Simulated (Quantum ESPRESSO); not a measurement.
**Band extrema and thermoelectric coefficients of CeO2 (invented, started as CdI2)**

Wanted: the gap, valleys, effective masses and constant-relaxation-time transport of CeO2 (invented, started as CdI2).

Program: Quantum ESPRESSO 7.5. Level of theory: DFT PBE, scalar-relativistic, plane waves, SSSP efficiency pseudopotentials. Results are calculated unless marked as measured.

### 1. Set-up

It takes space group P-3m1 (No. 164, trigonal). Conventional cell: a = 3.210 Å, b = 3.210 Å, c = 5.521 Å, α = 90.00°, β = 90.00°, γ = 120.00°. Nearest to Ce lie 6 O at 2.27 Å. O has 3 Ce at 2.27 Å nearest. Farther neighbours and most contacts between anions are not listed.

### 2. A first look on a coarse mesh

A cheap first run: it tells metal from semiconductor and sets the mesh and the occupations of what follows.

Input file probe.in:

```
&control
   calculation = 'scf'
   prefix = 'x'
   outdir = './tmp'
   pseudo_dir = './pseudo'
   tprnfor = .true.
   tstress = .true.
   verbosity = 'high'
/
&system
   ibrav = 0
   nat = 3
   ntyp = 2
   ecutwfc = 60.0
   ecutrho = 480.0
   occupations = 'smearing'
   smearing = 'gaussian'
   degauss = 0.01
/
&electrons
   conv_thr = 1.0d-07
   mixing_beta = 0.7
   electron_maxstep = 100
/
ATOMIC_SPECIES
 Ce    140.1160  Ce.upf
 O      15.9990  O.upf
CELL_PARAMETERS angstrom
     3.210261307    0.000000000    0.000000000
    -1.605130654    2.780167845    0.000000000
     0.000000000    0.000000000    5.521170000
ATOMIC_POSITIONS crystal
 Ce     0.000000000   0.000000000   0.000000000
 O      0.333333333   0.666666667   0.237375000
 O      0.666666667   0.333333333   0.762625000
K_POINTS automatic
 6 6 4 0 0 0
```

Launch:

```bash
$ OMP_NUM_THREADS=1 mpirun -n 4 pw.x -nk 4 -in probe.in > probe.out
```

What it wrote:

```text
Program PWSCF v.7.5

     This program is part of the open-source Quantum ESPRESSO suite
     for quantum simulation of materials; please cite
         "P. Giannozzi et al., J. Phys.:Condens. Matter 21 395502 (2009);
         "P. Giannozzi et al., J. Phys.:Condens. Matter 29 465901 (2017);
         "P. Giannozzi et al., J. Chem. Phys. 152 154105 (2020);
     in publications or presentations arising from this work. More details at

     file Ce.upf: wavefunction(s)  6S 0P 5D 0D 4F 0F renormalized
     file O.upf: wavefunction(s)  2P renormalized
     Message from routine setup:
     using ibrav=0 with symmetry is DISCOURAGED, use correct ibrav instead

     G-vector sticks info
     --------------------
     sticks:   dense  smooth     PW     G-vecs:    dense   smooth      PW
     Sum        1213     595    187                58993    20841    3467

     Using Slab Decomposition

     bravais-lattice index     =            0
     lattice parameter (alat)  =       6.0665  a.u.
     unit-cell volume          =     332.5363 (a.u.)^3
     number of atoms/cell      =            3
     number of atomic types    =            2
     number of electrons       =        24.00
     number of Kohn-Sham states=           16
     kinetic-energy cutoff     =      60.0000  Ry
     charge density cutoff     =     480.0000  Ry
     scf convergence threshold =      1.0E-07
     mixing beta               =       0.7000
     number of iterations used =            8  plain     mixing
     Exchange-correlation= SLA  PW   PBX  PBC
                           (   1   4   3   4   0   0   0)

     celldm(1)=   6.066515  celldm(2)=   0.000000  celldm(3)=   0.000000
     celldm(4)=   0.000000  celldm(5)=   0.000000  celldm(6)=   0.000000

     crystal axes: (cart. coord. in units of alat)
               a(1) = (   1.000000   0.000000   0.000000 )
               a(2) = (  -0.500000   0.866025   0.000000 )
               a(3) = (   0.000000   0.000000   1.719851 )

     reciprocal axes: (cart. coord. in units 2 pi/alat)
               b(1) = (  1.000000  0.577350 -0.000000 )
               b(2) = (  0.000000  1.154701  0.000000 )
               b(3) = (  0.000000 -0.000000  0.581446 )

     PseudoPot. # 1 for Ce read from file:
     ./pseudo/Ce.upf
     Pseudo is Projector augmented-wave + core cor, Zval = 12.0
     Shape of augmentation charge: BESSEL
     Using radial grid of 1102 points,  8 beta functions with:
                l(1) =   0
                l(2) =   0
                l(3) =   1
                l(4) =   1
                l(5) =   2
                l(6) =   2
                l(7) =   3
                l(8) =   3
     Q(r) pseudized with 0 coefficients

     PseudoPot. # 2 for O  read from file:
     ./pseudo/O.upf
     Pseudo is Projector augmented-wave + core cor, Zval =  6.0
     Shape of augmentation charge: BESSEL
     Using radial grid of 1095 points,  4 beta functions with:
                l(1) =   0
                l(2) =   0
                l(3) =   1
                l(4) =   1
     Q(r) pseudized with 0 coefficients

     atomic species   valence    mass     pseudopotential
     Ce               12.00   140.11600     Ce( 1.00)
     O                 6.00    15.99900     O ( 1.00)

     12 Sym. Ops., with inversion, found

                                    s                        frac. trans.

      isym =  1     identity

 cryst.   s( 1) = (     1          0          0      )
                  (     0          1          0      )
                  (     0          0          1      )

 cart.    s( 1) = (  1.0000000  0.0000000  0.0000000 )
                  (  0.0000000  1.0000000  0.0000000 )
                  (  0.0000000  0.0000000  1.0000000 )

      isym =  2     180 deg rotation - cart. axis [1,0,0]

 cryst.   s( 2) = (     1          0          0      )
                  (    -1         -1          0      )
                  (     0          0         -1      )

 cart.    s( 2) = (  1.0000000  0.0000000  0.0000000 )
                  (  0.0000000 -1.0000000  0.0000000 )
                  (  0.0000000  0.0000000 -1.0000000 )

      isym =  3     120 deg rotation - cryst. axis [0,0,1]

 cryst.   s( 3) = (     0          1          0      )
                  (    -1         -1          0      )
                  (     0          0          1      )

 cart.    s( 3) = ( -0.5000000 -0.8660254  0.0000000 )
                  (  0.8660254 -0.5000000  0.0000000 )
                  (  0.0000000  0.0000000  1.0000000 )

      isym =  4     120 deg rotation - cryst. axis [0,0,-1]

 cryst.   s( 4) = (    -1         -1          0      )
                  (     1          0          0      )
                  (     0          0          1      )

 cart.    s( 4) = ( -0.5000000  0.8660254  0.0000000 )
                  ( -0.8660254 -0.5000000  0.0000000 )
                  (  0.0000000  0.0000000  1.0000000 )

      isym =  5     180 deg rotation - cryst. axis [0,1,0]

 cryst.   s( 5) = (    -1         -1          0      )
[...]
cart.    s( 5) = ( -0.5000000 -0.8660254  0.0000000 )
[...]
isym =  6     180 deg rotation - cryst. axis [1,1,0]

 cryst.   s( 6) = (     0          1          0      )
[...]
cart.    s( 6) = ( -0.5000000  0.8660254  0.0000000 )
[...]
isym =  7     inversion

 cryst.   s( 7) = (    -1          0          0      )
[...]
cart.    s( 7) = ( -1.0000000 -0.0000000  0.0000000 )
[...]
isym =  8     inv. 180 deg rotation - cart. axis [1,0,0]

 cryst.   s( 8) = (    -1          0          0      )
[...]
cart.    s( 8) = ( -1.0000000 -0.0000000  0.0000000 )
[...]
isym =  9     inv. 120 deg rotation - cryst. axis [0,0,1]

 cryst.   s( 9) = (     0         -1          0      )
[...]
cart.    s( 9) = (  0.5000000  0.8660254  0.0000000 )
[...]
isym = 10     inv. 120 deg rotation - cryst. axis [0,0,-1]

 cryst.   s(10) = (     1          1          0      )
[...]
cart.    s(10) = (  0.5000000 -0.8660254  0.0000000 )
[...]
isym = 11     inv. 180 deg rotation - cryst. axis [0,1,0]

 cryst.   s(11) = (     1          1          0      )
                  (     0         -1          0      )
                  (     0          0          1      )

 cart.    s(11) = (  0.5000000  0.8660254  0.0000000 )
                  (  0.8660254 -0.5000000  0.0000000 )
                  (  0.0000000  0.0000000  1.0000000 )

[...]
k = 0.0000-0.5774-0.2907 (  2596 PWs)   bands (ev):

[...]
occupation numbers
[...]
k = 0.1667 0.2887 0.0000 (  2619 PWs)   bands (ev):

[...]
occupation numbers
[...]
k = 0.1667 0.2887 0.1454 (  2611 PWs)   bands (ev):

[...]
occupation numbers
[...]
k = 0.1667 0.2887-0.2907 (  2624 PWs)   bands (ev):

[...]
occupation numbers
[...]
k = 0.1667 0.4811 0.0000 (  2604 PWs)   bands (ev):

[...]
occupation numbers
[...]
k = 0.1667 0.4811 0.1454 (  2599 PWs)   bands (ev):

[...]
occupation numbers
[...]
k = 0.1667 0.4811-0.2907 (  2606 PWs)   bands (ev):

[...]
occupation numbers
[...]
k = 0.3333 0.5774 0.0000 (  2604 PWs)   bands (ev):

[...]
occupation numbers
[...]
k = 0.3333 0.5774 0.1454 (  2607 PWs)   bands (ev):

[...]
occupation numbers
[...]
k = 0.3333 0.5774-0.2907 (  2592 PWs)   bands (ev):

[...]
occupation numbers
[...]
k = 0.0000 0.1925-0.1454 (  2628 PWs)   bands (ev):

[...]
occupation numbers
[...]
k = 0.0000 0.3849-0.1454 (  2611 PWs)   bands (ev):

   -25.5303 -11.5754 -10.1327  -7.7570  -7.1692  -5.5247   4.4782   4.9798
     5.0888   6.0294   6.4339   6.7745   8.8003   8.9340   9.1670   9.3133

     occupation numbers
     1.0000   1.0000   1.0000   1.0000   1.0000   1.0000   1.0000   1.0000
     1.0000   1.0000   1.0000   1.0000   0.0000   0.0000   0.0000   0.0000

          k =-0.1667 0.4811-0.1454 (  2599 PWs)   bands (ev):

   -25.3539 -11.8440 -10.2048  -8.2895  -6.9962  -5.8427   4.5130   5.0379
     5.1906   6.1930   6.6574   6.9342   8.8555   8.9470   9.2049   9.2731

     occupation numbers
     1.0000   1.0000   1.0000   1.0000   1.0000   1.0000   1.0000   1.0000
     1.0000   1.0000   1.0000   1.0000   0.0000   0.0000   0.0000   0.0000

     the Fermi energy is     7.9564 ev

!    total energy              =    -565.63110353 Ry
     total all-electron energy =      -783.324888 Ry
     estimated scf accuracy    <       0.00000009 Ry
     smearing contrib. (-TS)   =      -0.00000000 Ry
     internal energy E=F+TS    =    -565.63110353 Ry

     The total energy is F=E-TS. E is the sum of the following terms:
     one-electron contribution =     -50.43766374 Ry
     hartree contribution      =      40.89684865 Ry
     xc contribution           =     -28.76960262 Ry
     ewald contribution        =    -103.49301324 Ry
     one-center paw contrib.   =    -423.82767258 Ry
      -> PAW hartree energy AE =      44.51172466 Ry
      -> PAW hartree energy PS =     -44.32565795 Ry
      -> PAW xc energy AE      =    -417.06066671 Ry
      -> PAW xc energy PS      =      12.10340124 Ry
      -> total E_H with PAW    =      41.08291537 Ry
      -> total E_XC with PAW   =    -433.72686809 Ry

     convergence has been achieved in  26 iterations

     Forces acting on atoms (cartesian axes, Ry/au):

     atom    1 type  1   force =     0.00000000   -0.00000000    0.00000000
     atom    2 type  2   force =    -0.00000000   -0.00000000   -0.07940693
     atom    3 type  2   force =     0.00000000    0.00000000    0.07940693
     The non-local contrib.  to forces
     atom    1 type  1   force =     0.00000000   -0.00000000    0.00000000
     atom    2 type  2   force =    -0.00000000   -0.00000000   -0.81615565
     atom    3 type  2   force =     0.00000000    0.00000000    0.81615565
     The ionic contribution  to forces
     atom    1 type  1   force =    -0.00000000   -0.00000000   -0.00000000
     atom    2 type  2   force =     0.00000001   -0.00000000   11.91513803
     atom    3 type  2   force =    -0.00000001    0.00000000  -11.91513803
     The local contribution  to forces
     atom    1 type  1   force =     0.00000000    0.00000000   -0.00000000
     atom    2 type  2   force =     0.00000013   -0.00000007  -11.18482076
     atom    3 type  2   force =    -0.00000013    0.00000007   11.18482076
     The core correction contribution to forces
     atom    1 type  1   force =     0.00000000    0.00000000   -0.00000000
     atom    2 type  2   force =     0.00000000   -0.00000000    0.00676975
     atom    3 type  2   force =    -0.00000000    0.00000000   -0.00676975
     The Hubbard contrib.    to forces
     atom    1 type  1   force =     0.00000000    0.00000000    0.00000000
     atom    2 type  2   force =     0.00000000    0.00000000    0.00000000
     atom    3 type  2   force =     0.00000000    0.00000000    0.00000000
     The SCF correction term to forces
     atom    1 type  1   force =     0.00000000    0.00000000    0.00000000
     atom    2 type  2   force =    -0.00000000    0.00000000   -0.00033830
     atom    3 type  2   force =     0.00000000   -0.00000000    0.00033830

     Total force =     0.112298     Total SCF correction =     0.000478

     Computing stress (Cartesian axis) and pressure

          total   stress  (Ry/bohr**3)                   (kbar)     P=      146.89
   0.00207657   0.00000000   0.00000000          305.47        0.00        0.00
   0.00000000   0.00207657   0.00000000            0.00      305.47        0.00
   0.00000000   0.00000000  -0.00115760            0.00        0.00     -170.29

     kinetic stress (kbar)  16573.87      0.00      0.00
                                0.00  16573.87      0.00
                                0.00      0.00  16373.95

     local   stress (kbar) -25018.38      0.00     -0.00
                                0.00 -25018.38      0.00
                               -0.00      0.00  15658.43

     nonloc. stress (kbar)   8168.45      0.00      0.00
                                0.00   8168.45      0.00
                                0.00     -0.00   8163.95

     hartree stress (kbar)  11289.17     -0.00     -0.00
                               -0.00  11289.17     -0.00
                               -0.00     -0.00  -4486.69

     exc-cor stress (kbar)  -1897.26     -0.00      0.00
                               -0.00  -1897.26     -0.00
                                0.00     -0.00  -1911.34

     corecor stress (kbar)  -1936.35      0.00     -0.00
                                0.00  -1936.35      0.00
                               -0.00      0.00  -1934.15

     ewald   stress (kbar)  -6874.03     -0.00      0.00
                               -0.00  -6874.03     -0.00
                                0.00     -0.00 -32034.46

     hubbard stress (kbar)      0.00      0.00      0.00
                                0.00      0.00      0.00
                                0.00      0.00      0.00

     DFT-D   stress (kbar)      0.00      0.00      0.00
[...]
XDM     stress (kbar)      0.00      0.00      0.00
[...]
dft-nl  stress (kbar)      0.00      0.00      0.00
                                0.00      0.00      0.00
                                0.00      0.00      0.00

     TS-vdW  stress (kbar)      0.00      0.00      0.00
                                0.00      0.00      0.00
                                0.00      0.00      0.00

     MDB     stress (kbar)      0.00      0.00      0.00
                                0.00      0.00      0.00
                                0.00      0.00      0.00

     3D-RISM stress (kbar)      0.00      0.00      0.00
                                0.00      0.00      0.00
                                0.00      0.00      0.00

     Writing all to output data dir ./tmp/x.save/ :
     XML data file, charge density, pseudopotentials, collected wavefunctions

   JOB DONE.
```

It took 29 s on 4 MPI ranks of Arm Neoverse V2, shared host; peak memory 0.22 GiB.

A gap read on the k-mesh alone can miss the band edges.

This step gave:

```yaml
free_energy: -7695.8032 eV
energy_per_atom: -2565.2677 eV
volume_per_atom: 16.43 Å³
pressure: 14.69 GPa
gap_on_the_ground_state_mesh: 1.223 eV
```

Force by atom:

| atom | x (eV/Å) | y (eV/Å) | z (eV/Å) | size |
| --- | --- | --- | --- | --- |
| Ce1 | 0.00 | 0.00 | 0.00 | 0.00 |
| O2 | 0.00 | 0.00 | -2.04 | 2.04 |
| O3 | 0.00 | 0.00 | 2.04 | 2.04 |

The cell starts compressed (14.7 GPa), and the mesh shows a gap of 1.22 eV.

[end of part 1 of 7]

[Launcher and loader lines and one remark on files are left out of these logs.]

[Logs are printed without paths, hosts, clocks, repeated set-up lines and the standing remarks that a program may print on its own settings, such as how far it seeks lower states.]

[Hosts, paths, dates, database ids (printed as entryN), source tags and the programs' standing remarks are cut or masked in the printed files.]
